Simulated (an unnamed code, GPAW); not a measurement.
# Geometry or basis: what sets the conductance of pentane-1,5-dithiol between two Pt chains

How well does pentane-1,5-dithiol between two Pt chains conduct once its atoms have relaxed, and how much do cheaper levels lose?

Method: unnamed-code plane waves; relaxation of the junction with the lead ends held, in the first sound run; inputs show where later runs differ, in GPAW 26.7.0 and the unnamed code.

This is a report of a sequence of runs, with most program output left out.

## 1. Set-up

The cell holds 33 atoms: 16 Pt, 2 S, 10 H and 5 C. Cell: a = 11.977 Å, b = 12.432 Å, c = 44.441 Å, α = 90.0°, β = 90.0°, γ = 90.0°. Regions: left lead, 8 atoms (8 Pt); channel, 17 atoms (2 S, 10 H and 5 C); right lead, 8 atoms (8 Pt). Vacuum lies along a and b. The structure is stacked along c, and the current runs across the ab planes.

## 2. Relaxing the atoms

Transmission follows bond lengths closely, so the atoms between the held lead ends are relaxed first, from a slightly shaken start that lets symmetry break.

Contents of input.yaml:

```yaml
crystal:
  lattice:
    - [11.9774538301, 0.0, 0.0]
    - [0.0, 12.4316145545, 0.0]
    - [0.0, 0.0, 44.4410347552]
  atoms:
    - { symbol: Pt, position: [0.5, 0.5, 0.0270020715] }
    - { symbol: Pt, position: [0.5, 0.5, 0.0810062146] }
    - { symbol: Pt, position: [0.5, 0.5, 0.1350103577] }
    - { symbol: Pt, position: [0.5, 0.5, 0.1890145008] }
    - { symbol: Pt, position: [0.5, 0.5, 0.2430186439] }
    - { symbol: Pt, position: [0.5, 0.5, 0.297022787] }
    - { symbol: Pt, position: [0.5009977996, 0.4986417935, 0.3514244242] }
    - { symbol: Pt, position: [0.5001054935, 0.4962090994, 0.405707242] }
[... 21 atom lines left out ...]
    - { symbol: Pt, position: [0.5, 0.5, 0.8109854992] }
    - { symbol: Pt, position: [0.5, 0.5, 0.8649896423] }
    - { symbol: Pt, position: [0.5, 0.5, 0.9189937854] }
    - { symbol: Pt, position: [0.5, 0.5, 0.9729979285] }
kpoints:
  mp_grid: { grid: [1, 1, 2] }
hamiltonian:
  xc: pbe
scf:
  occupations: { method: fermi_dirac, width: 0.1 }
relax:
  f_tol: 0.03
  max_steps: 80
  constraints: [{ sites: [0, 1, 2, 3, 4, 5, 27, 28, 29, 30, 31, 32] }]
```

Launch:

```sh
$ dft run input.yaml --threads 4 --pin off --max-ram 8192MiB --backend cpu --events-out ev --progress --plain --runs-dir out
```

Elapsed: 46 min, on 4 threads of Arm Neoverse V2, shared host; peak memory 7.3 GiB; 3 h of CPU time.

Step by step (22 of 54):

| step | energy less that of the first step (eV) | largest force component (eV/Å) |
| --- | --- | --- |
| 1 | 0.0000 | 2.9924 |
| 4 | -0.8019 | 0.1950 |
| 6 | -1.0884 | 0.3772 |
| 9 | -1.5549 | 0.2071 |
| 11 | -1.7292 | 0.2329 |
| 14 | -1.9154 | 0.1859 |
| 16 | -2.0050 | 0.1210 |
| 19 | -2.0802 | 0.2052 |
| 21 | -2.1043 | 0.2212 |
| 24 | -2.1395 | 0.1961 |
| 26 | -2.1538 | 0.1579 |
| 29 | -2.1805 | 0.1958 |
| 31 | -2.2053 | 0.1475 |
| 34 | -2.2265 | 0.0189 |
| 36 | -2.2340 | 0.0640 |
| 39 | -2.2404 | 0.0911 |
| 41 | -2.2443 | 0.0554 |
| 44 | -2.2473 | 0.0728 |
| 46 | -2.2502 | 0.0453 |
| 49 | -2.2534 | 0.0229 |
| 51 | -2.2543 | 0.0481 |
| 54 | -2.2566 | 0.0257 |

Relaxation step 42 was tried and not accepted.

The atoms that moved most (Å):

| atom | dx | dy | dz | length |
| --- | --- | --- | --- | --- |
| Pt8 | 0.880 | -2.406 | -1.519 | 2.978 |
| H24 | -2.716 | -0.248 | -0.116 | 2.730 |
| Pt26 | -0.477 | -2.328 | 1.252 | 2.686 |
| H20 | -0.609 | -2.285 | -0.307 | 2.384 |
| H16 | -2.262 | -0.165 | -0.104 | 2.270 |
| H14 | -0.101 | -2.241 | -0.200 | 2.252 |
| Pt7 | 1.501 | -1.165 | -1.020 | 2.157 |
| Pt27 | 0.692 | -1.726 | 0.905 | 2.068 |

Numbers from this step:

```
free energy         : -203548.5925 eV
smearing term TS    : 1.075 eV
symmetry operations : 1
```

The relaxation lowered the energy of the cell by 2.26 eV.

## 3. Plane waves, PBE

A plane-wave run comes first: its basis does not favour the atoms, so it serves as the reference for the orbital bases.

This step: unnamed-code plane waves; Landauer transmission by layers, zero bias (unnamed code).

Contents of input.yaml:

```yaml
crystal:
  lattice:
    - [11.9774538301, 0.0, 0.0]
    - [0.0, 12.4316145545, 0.0]
    - [0.0, 0.0, 44.4410347552]
  atoms:
    - { symbol: Pt, position: [0.5, 0.5, 0.0270020715] }
    - { symbol: Pt, position: [0.5, 0.5, 0.0810062146] }
    - { symbol: Pt, position: [0.5, 0.5, 0.1350103577] }
    - { symbol: Pt, position: [0.5, 0.5, 0.1890145008] }
    - { symbol: Pt, position: [0.5, 0.5, 0.2430186439] }
    - { symbol: Pt, position: [0.5, 0.5, 0.297022787] }
    - { symbol: Pt, position: [0.6263436015, 0.4049575199, 0.3284747947] }
    - { symbol: Pt, position: [0.5735366616, 0.3026617326, 0.3715353088] }
[... 21 atom lines left out ...]
    - { symbol: Pt, position: [0.5, 0.5, 0.8109854992] }
    - { symbol: Pt, position: [0.5, 0.5, 0.8649896423] }
    - { symbol: Pt, position: [0.5, 0.5, 0.9189937854] }
    - { symbol: Pt, position: [0.5, 0.5, 0.9729979285] }
kpoints:
  mp_grid: { grid: [1, 1, 2] }
hamiltonian:
  xc: pbe
scf:
  occupations: { method: fermi_dirac, width: 0.1 }
output:
  transmission:
    leads: [[0, 1]]
    e_range: [-2, 2]
    de: 0.025
    kmesh: [1, 1]
    reduced_basis: true
  write_potential: true
  write_density: true
  volumetric_format: npy
  elf: true
```

It took 4.5 min on 4 threads; peak memory 6.8 GiB.

The run ended with an error after its SCF cycle had converged; no result of it is taken.

The program's message: “Error: transmission: the layers need 6.48 GiB and 6.16 GiB are left: raise the memory limit; a lower cutoff, a narrower range of energies or a smaller cross-section takes less, and so, most of all in …”

## 4. Double-zeta polarised basis

The script solves lead and junction separately, takes H and S in the orbital basis, and joins semi-infinite leads through their self-energies; the dzp basis is the working standard.

This step: GPAW LCAO, PAW setups; Landauer transmission from Green's functions with principal layers (ASE), zero bias (GPAW 26.7.0).

Contents of run.py:

```python
import json
import numpy as np
from ase import Atoms
from ase.transport.calculators import TransportCalculator
from gpaw import GPAW, FermiDirac
from gpaw.lcao.tools import get_lcao_hamiltonian
from scipy.linalg import eigh

# The junction with lead layers at both ends, along the third cell vector
device = Atoms(
    ['Pt', 'Pt', 'Pt', 'Pt', 'Pt', 'Pt', 'Pt', 'Pt', 'S', 'H', 'H', 'C', 'C', 'H', 'H', 'H', 'C', 'H', 'H', 'H', 'C', 'C', 'H', 'H', 'S', 'Pt', 'Pt', 'Pt', 'Pt', 'Pt', 'Pt', 'Pt', 'Pt'],
    positions=[
        [5.98873, 6.21581, 1.20000],
        [5.98873, 6.21581, 3.60000],
        [5.98873, 6.21581, 6.00000],
        [5.98873, 6.21581, 8.40000],
        [5.98873, 6.21581, 10.80000],
        [5.98873, 6.21581, 13.20000],
        [7.50200, 5.03428, 14.59776],
        [6.86951, 3.76257, 16.51141],
        [7.96594, 3.11164, 18.22776],
        [6.79313, 4.86589, 19.45762],
        [8.54213, 4.83604, 19.80570],
        [7.64559, 4.21307, 19.67374],
        [7.39210, 3.33591, 20.90341],
        [6.47903, 2.74348, 20.73734],
        [8.21498, 2.61134, 21.01632],
        [6.46568, 4.91275, 22.07091],
        [7.24995, 4.14849, 22.19793],
        [8.18660, 4.69330, 22.39993],
        [7.67352, 2.47351, 23.51078],
        [5.95853, 2.71992, 23.18064],
        [6.90107, 3.24997, 23.39195],
        [6.75990, 4.02864, 24.70211],
        [7.71300, 4.48463, 25.00512],
        [6.00432, 4.81998, 24.62650],
        [6.26511, 2.84069, 26.02527],
        [5.55318, 3.89388, 27.74489],
        [6.64862, 4.46124, 29.78594],
        [5.98873, 6.21581, 31.24103],
        [5.98873, 6.21581, 33.64103],
        [5.98873, 6.21581, 36.04103],
        [5.98873, 6.21581, 38.44103],
        [5.98873, 6.21581, 40.84103],
        [5.98873, 6.21581, 43.24103]],
    cell=[[11.97745, 0.0, 0.0], [0.0, 12.43161, 0.0], [0.0, 0.0, 44.44103]],
    pbc=True)

# One principal layer of the lead: the first 5 atoms of the device
lead = Atoms(
    ['Pt', 'Pt', 'Pt', 'Pt', 'Pt'],
    positions=[
        [5.98873, 6.21581, 1.20000],
        [5.98873, 6.21581, 3.60000],
        [5.98873, 6.21581, 6.00000],
        [5.98873, 6.21581, 8.40000],
        [5.98873, 6.21581, 10.80000]],
    cell=[[11.97745, 0.0, 0.0], [0.0, 12.43161, 0.0], [0.0, 0.0, 12.0]],
    pbc=True)

settings = dict(mode='lcao', basis='dzp', xc='PBE', h=0.2,
                occupations=FermiDirac(0.1), maxiter=250,
                mixer=dict(beta=0.1, nmaxold=8, weight=100.0),
                convergence=dict(density=0.0001))
energies = np.arange(-2, 2 + 1e-9, 0.025)
eta = 0.0001
n1, n2 = 1, 1
# k and -k transmit alike, so half of the mesh across the current serves
mesh = [(i, j) for i in range(n1) for j in range(n2) if (i, j) <= (-i % n1, -j % n2)]
weights = np.array([1 if (i, j) == (-i % n1, -j % n2) else 2 for i, j in mesh]) / (n1 * n2)

# [... helper functions left out ...]
fermi_lead = ground_state(lead, (1, 1, 10), 'lead.txt')
fermi_device = ground_state(device, (1, 1, 2), 'device.txt')
# [... loop over the mesh left out, but for ...]
        # Shift the lead onto the potential of the device's first layer
        shift = ((H[:, 0, 0] - H0[:, 0, 0]) / S0[0, 0]).real.mean()
# [...]
kT = 8.617333e-5 * 300
bias = [0.1, 0.2, 0.5, 1.0, 1.5, 2.0]
# [... integrals and printing left out ...]
```

Launch:

```sh
$ OMP_NUM_THREADS=1 OPENBLAS_NUM_THREADS=1 python run.py
```

Numbers from this step:

```yaml
conductance: 0.005585 G₀
thermopower: 19.35 μV/K
largest_coupling_past_the_next_principal_layer: 8.09e-6 eV
largest_misfit_of_the_first_principal_layer: 0.1795 eV
shift_that_aligns_the_lead: -0.01786 eV
basis_functions_of_the_junction: 573
basis_functions_of_a_principal_layer: 135
transmission_at_the_fermi_level_one_spin: 0.005242
```

One spin. Table of transmission, zone mean by energy, zero at the Fermi level:

| energy (eV) | transmission, zone mean |
| --- | --- |
| -2.000 | 0.0160 |
| -1.900 | 0.0247 |
| -1.800 | 0.0564 |
| -1.700 | 0.490 |
| -1.600 | 2.9e-4 |
| -1.500 | 0.00354 |
| -1.400 | 0.00457 |
| -1.300 | 0.0207 |
| -1.200 | 0.142 |
| -1.150 | 0.157 |
| -1.100 | 0.125 |
| -1.000 | 0.0239 |
| -0.900 | 0.0100 |
| -0.800 | 0.0106 |
| -0.700 | 0.0140 |
| -0.600 | 0.0210 |
| -0.500 | 0.0275 |
| -0.400 | 0.0189 |
| -0.300 | 0.00858 |
| -0.200 | 0.00271 |
| -0.100 | 0.00836 |
| 0.000 | 0.00524 |
| 0.100 | 0.00509 |
| 0.200 | 0.00662 |
| 0.300 | 0.00650 |
| 0.400 | 0.00563 |
| 0.500 | 0.00360 |
| 0.600 | 0.00233 |
| 0.700 | 0.00112 |
| 0.800 | 0.00219 |
| 0.900 | 0.00447 |
| 1.000 | 0.00801 |
| 1.100 | 0.0114 |
| 1.200 | 0.0117 |
| 1.300 | 0.00902 |
| 1.400 | 0.00592 |
| 1.500 | 0.00374 |
| 1.600 | 0.00242 |
| 1.700 | 0.00166 |
| 1.800 | 0.00120 |
| 1.900 | 9.2e-4 |
| 2.000 | 7.5e-4 |

Not self-consistent under bias; the bias window is split evenly. The current through one cell, from the zero-bias transmission by bias:

| bias (V) | current through one cell, from the zero-bias transmission (μA) |
| --- | --- |
| 0.100 | 0.0440 |
| 0.200 | 0.0909 |
| 0.500 | 0.219 |
| 1.000 | 0.652 |
| 1.500 | 1.07 |
| 2.000 | 1.43 |

Table of transmission of the three most open eigenchannels by energy, zero at the Fermi level:

| energy (eV) | channel 1 | channel 2 | channel 3 |
| --- | --- | --- | --- |
| -2.000 | 0.0160 | 5.8e-6 | 3.6e-9 |
| -1.900 | 0.0247 | 3.6e-7 | 1.1e-8 |
| -1.800 | 0.0564 | 1.1e-5 | 2.4e-9 |
| -1.700 | 0.490 | 5.2e-5 | 8.4e-9 |
| -1.600 | 2.9e-4 | 1.2e-6 | 1.2e-7 |
| -1.500 | 0.00353 | 8.4e-6 | 2.7e-7 |
| -1.400 | 0.00456 | 9.9e-6 | 9.8e-8 |
| -1.300 | 0.0207 | 1.6e-5 | 7.0e-8 |
| -1.200 | 0.142 | 1.2e-5 | 3.2e-6 |
| -1.100 | 0.125 | 9.2e-6 | 8.7e-6 |
| -1.000 | 0.0239 | 4.3e-5 | 7.9e-6 |
| -0.900 | 0.0100 | 3.2e-5 | 9.2e-6 |
| -0.800 | 0.0105 | 3.0e-5 | 7.4e-6 |
| -0.700 | 0.0140 | 4.5e-5 | 5.1e-6 |
| -0.600 | 0.0209 | 7.3e-5 | 4.4e-6 |
| -0.500 | 0.0274 | 9.7e-5 | 2.5e-6 |
| -0.400 | 0.0187 | 2.0e-4 | 6.0e-7 |
| -0.300 | 0.00843 | 1.5e-4 | 3.8e-6 |
| -0.200 | 0.00265 | 5.6e-5 | 2.5e-6 |
| -0.100 | 0.00829 | 6.5e-5 | 5.1e-7 |
| 0.000 | 0.00520 | 4.7e-5 | 1.5e-7 |
| 0.100 | 0.00507 | 2.0e-5 | 4.7e-8 |
| 0.200 | 0.00661 | 5.8e-6 | 1.5e-8 |
| 0.300 | 0.00650 | 1.5e-6 | 1.1e-10 |
| 0.400 | 0.00563 | 4.1e-7 | 6.4e-12 |
| 0.500 | 0.00360 | 1.5e-7 | 0 |
| 0.600 | 0.00233 | 6.1e-8 | 0 |
| 0.700 | 0.00112 | 8.3e-9 | 0 |
| 0.800 | 0.00219 | 0 | 0 |
| 0.900 | 0.00447 | 0 | 0 |
| 1.000 | 0.00801 | 0 | 0 |
| 1.100 | 0.0114 | 0 | 0 |
| 1.200 | 0.0117 | 0 | 0 |
| 1.300 | 0.00902 | 0 | 0 |
| 1.400 | 0.00592 | 0 | 0 |
| 1.500 | 0.00374 | 0 | 0 |
| 1.600 | 0.00242 | 0 | 0 |
| 1.700 | 0.00166 | 0 | 0 |
| 1.800 | 0.00120 | 0 | 0 |
| 1.900 | 9.2e-4 | 0 | 0 |
| 2.000 | 7.5e-4 | 0 | 0 |

Couplings past the next layer reach 8.1e-6 eV, small enough to drop; the matrix elements of the cell's first layer differ from the bulk lead's by up to 0.18 eV. That layer keeps its own values in the calculation, and only beyond it is the lead taken as perfect. The Fermi levels of lead and junction count from different zeros of potential, one for each periodic cell; with both set to zero, the small remaining shift is what aligns them. Without spin-orbit coupling, which is large for these atoms, channel counts and T are those of the scalar-relativistic bands. By hand: G = 0.005585 × 77.48 μS = 0.433 μS, a resistance of 2311 kΩ; at 0.1 V a linear junction would pass 0.0433 μA, and the integral over the bias window gives 0.0440 μA. Mott's formula, S = -(π²/3)(k_B²T/e) d ln T/dE, has the prefactor 7.33 μV/K·eV at 300 K; T = 0.005846 at -0.025 eV and 0.004891 at 0.025 eV give a slope of -3.57 per eV and S = 26.1 μV/K, beside 19.3 μV/K from the thermal integral, which interpolates the same grid.

## 5. GPAW, szp: basis = "szp(dzp)"

The second zeta is dropped, the polarisation orbitals stay.

Changes to run.py since step 4:

```diff
@@ -60,3 +60,3 @@
 
-settings = dict(mode='lcao', basis='dzp', xc='PBE', h=0.2,
+settings = dict(mode='lcao', basis='szp(dzp)', xc='PBE', h=0.2,
                 occupations=FermiDirac(0.1), maxiter=250,
```

This step gave:

```yaml
conductance: 0.002896 G₀
thermopower: 5.891 μV/K
largest_coupling_past_the_next_principal_layer: 8.13e-6 eV
largest_misfit_of_the_first_principal_layer: 0.1857 eV
shift_that_aligns_the_lead: -0.02159 eV
basis_functions_of_the_junction: 343
basis_functions_of_a_principal_layer: 75
transmission_at_the_fermi_level_one_spin: 0.002750
```

One spin. The transmission, zone mean by energy, zero at the Fermi level:

| energy (eV) | transmission, zone mean |
| --- | --- |
| -2.000 | 0.00839 |
| -1.800 | 0.0220 |
| -1.650 | 0.245 |
| -1.600 | 0.00231 |
| -1.400 | 0.00173 |
| -1.200 | 0.131 |
| -1.000 | 0.00682 |
| -0.800 | 0.00487 |
| -0.600 | 0.00888 |
| -0.400 | 0.00883 |
| -0.200 | 0.00125 |
| 0.000 | 0.00275 |
| 0.200 | 0.00442 |
| 0.400 | 0.00339 |
| 0.600 | 0.00128 |
| 0.800 | 0.00177 |
| 1.000 | 0.00567 |
| 1.200 | 0.00951 |
| 1.400 | 0.00611 |
| 1.600 | 0.00281 |
| 1.800 | 0.00145 |
| 2.000 | 9.3e-4 |

Not self-consistent under bias; the bias window is split evenly. Table of current through one cell, from the zero-bias transmission by bias:

| bias (V) | current through one cell, from the zero-bias transmission (μA) |
| --- | --- |
| 0.100 | 0.0228 |
| 0.200 | 0.0469 |
| 0.500 | 0.122 |
| 1.000 | 0.375 |
| 1.500 | 0.560 |
| 2.000 | 0.724 |

The transmission of the three most open eigenchannels by energy, zero at the Fermi level:

| energy (eV) | channel 1 | channel 2 | channel 3 |
| --- | --- | --- | --- |
| -2.000 | 0.00838 | 1.4e-5 | 3.2e-9 |
| -1.800 | 0.0219 | 5.7e-5 | 6.0e-9 |
| -1.600 | 0.00224 | 7.2e-5 | 1.8e-8 |
| -1.400 | 0.00171 | 1.2e-5 | 9.7e-8 |
| -1.200 | 0.131 | 2.2e-5 | 5.7e-7 |
| -1.000 | 0.00679 | 2.2e-5 | 1.1e-6 |
| -0.800 | 0.00483 | 3.7e-5 | 1.0e-6 |
| -0.600 | 0.00879 | 9.1e-5 | 7.8e-7 |
| -0.400 | 0.00856 | 2.7e-4 | 7.0e-6 |
| -0.200 | 0.00117 | 6.9e-5 | 1.2e-5 |
| 0.000 | 0.00269 | 6.4e-5 | 2.4e-7 |
| 0.200 | 0.00441 | 6.0e-6 | 1.7e-8 |
| 0.400 | 0.00339 | 3.1e-7 | 0 |
| 0.600 | 0.00128 | 3.6e-8 | 0 |
| 0.800 | 0.00177 | 0 | 0 |
| 1.000 | 0.00567 | 0 | 0 |
| 1.200 | 0.00951 | 0 | 0 |
| 1.400 | 0.00611 | 0 | 0 |
| 1.600 | 0.00281 | 0 | 0 |
| 1.800 | 0.00145 | 0 | 0 |
| 2.000 | 9.3e-4 | 0 | 0 |

The conductance, 0.00290 G₀, lies 48 % below that of the dzp run.

## 6. Minimal basis

The minimal basis is the cheapest rung: no second zeta and no polarisation.

Changes to run.py since step 5:

```diff
@@ -60,3 +60,3 @@
 
-settings = dict(mode='lcao', basis='szp(dzp)', xc='PBE', h=0.2,
+settings = dict(mode='lcao', basis='sz(dzp)', xc='PBE', h=0.2,
                 occupations=FermiDirac(0.1), maxiter=250,
```

Numbers from this step:

- conductance: 0.002274 G₀
- thermopower: 9.901 μV/K
- largest coupling past the next principal layer: 8.11e-6 eV
- largest misfit of the first principal layer: 0.1715 eV
- shift that aligns the lead: -0.01960 eV
- basis functions of the junction: 230
- basis functions of a principal layer: 60
- transmission at the Fermi level (one spin): 0.002125

One spin. Transmission, zone mean against energy, zero at the Fermi level:

| energy (eV) | transmission, zone mean |
| --- | --- |
| -2.000 | 0.00549 |
| -1.900 | 0.00901 |
| -1.800 | 0.0208 |
| -1.700 | 0.246 |
| -1.600 | 1.2e-4 |
| -1.500 | 2.9e-4 |
| -1.400 | 6.1e-4 |
| -1.300 | 0.00134 |
| -1.200 | 0.0171 |
| -1.100 | 0.0551 |
| -1.000 | 0.0145 |
| -0.900 | 0.00428 |
| -0.800 | 0.00366 |
| -0.700 | 0.00436 |
| -0.600 | 0.00636 |
| -0.500 | 0.00865 |
| -0.400 | 0.00537 |
| -0.300 | 0.00467 |
| -0.200 | 8.2e-4 |
| -0.100 | 0.00313 |
| 0.000 | 0.00212 |
| 0.100 | 0.00242 |
| 0.200 | 0.00332 |
| 0.300 | 0.00348 |
| 0.400 | 0.00231 |
| 0.500 | 0.00140 |
| 0.600 | 8.0e-4 |
| 0.700 | 7.1e-4 |
| 0.800 | 0.00140 |
| 0.900 | 0.00259 |
| 1.000 | 0.00443 |
| 1.100 | 0.00639 |
| 1.200 | 0.00712 |
| 1.300 | 0.00614 |
| 1.400 | 0.00446 |
| 1.500 | 0.00304 |
| 1.600 | 0.00207 |
| 1.700 | 0.00147 |
| 1.800 | 0.00109 |
| 1.900 | 8.5e-4 |
| 2.000 | 7.0e-4 |

The conductance, 0.00227 G₀, lies 59 % below that of the dzp run.

## 7. revPBE in the dzp basis: xc = "revPBE"

Back in the dzp basis, the functional changes from PBE to revPBE, to set the spread between functionals beside that between bases.

Changes to run.py since step 6:

```diff
@@ -60,3 +60,3 @@
 
-settings = dict(mode='lcao', basis='sz(dzp)', xc='PBE', h=0.2,
+settings = dict(mode='lcao', basis='dzp', xc='revPBE', h=0.2,
                 occupations=FermiDirac(0.1), maxiter=250,
```

This step gave:

```yaml
conductance: 0.005535 G₀
thermopower: 19.20 μV/K
largest_coupling_past_the_next_principal_layer: 8.03e-6 eV
largest_misfit_of_the_first_principal_layer: 0.1738 eV
shift_that_aligns_the_lead: -0.01900 eV
basis_functions_of_the_junction: 573
basis_functions_of_a_principal_layer: 135
transmission_at_the_fermi_level_one_spin: 0.005199
```

One spin. The transmission, zone mean by energy, zero at the Fermi level:

| energy (eV) | transmission, zone mean |
| --- | --- |
| -2.000 | 0.0157 |
| -1.900 | 0.0237 |
| -1.800 | 0.0507 |
| -1.700 | 0.515 |
| -1.600 | 2.2e-4 |
| -1.500 | 0.00340 |
| -1.400 | 0.00471 |
| -1.300 | 0.0227 |
| -1.200 | 0.154 |
| -1.150 | 0.159 |
| -1.100 | 0.115 |
| -1.000 | 0.0220 |
| -0.900 | 0.00985 |
| -0.800 | 0.0107 |
| -0.700 | 0.0138 |
| -0.600 | 0.0214 |
| -0.500 | 0.0262 |
| -0.400 | 0.0202 |
| -0.300 | 0.00964 |
| -0.200 | 0.00283 |
| -0.100 | 0.00827 |
| 0.000 | 0.00520 |
| 0.100 | 0.00505 |
| 0.200 | 0.00665 |
| 0.300 | 0.00681 |
| 0.400 | 0.00577 |
| 0.500 | 0.00363 |
| 0.600 | 0.00230 |
| 0.700 | 1.0e-3 |
| 0.800 | 0.00206 |
| 0.900 | 0.00410 |
| 1.000 | 0.00735 |
| 1.100 | 0.0109 |
| 1.200 | 0.0119 |
| 1.300 | 0.00961 |
| 1.400 | 0.00649 |
| 1.500 | 0.00413 |
| 1.600 | 0.00267 |
| 1.700 | 0.00180 |
| 1.800 | 0.00129 |
| 1.900 | 9.8e-4 |
| 2.000 | 7.8e-4 |

The conductance, 0.00554 G₀, lies 0.9 % below that of the dzp run.

(Continued in part 2 of 2.)

[Logs are printed without paths, hosts, clocks, repeated set-up lines and the standing remarks that a program may print on its own settings, such as how far it seeks lower states.]

[Hosts, paths, dates, database ids (printed as entryN), source tags and the programs' standing remarks are cut or masked in the printed files.]
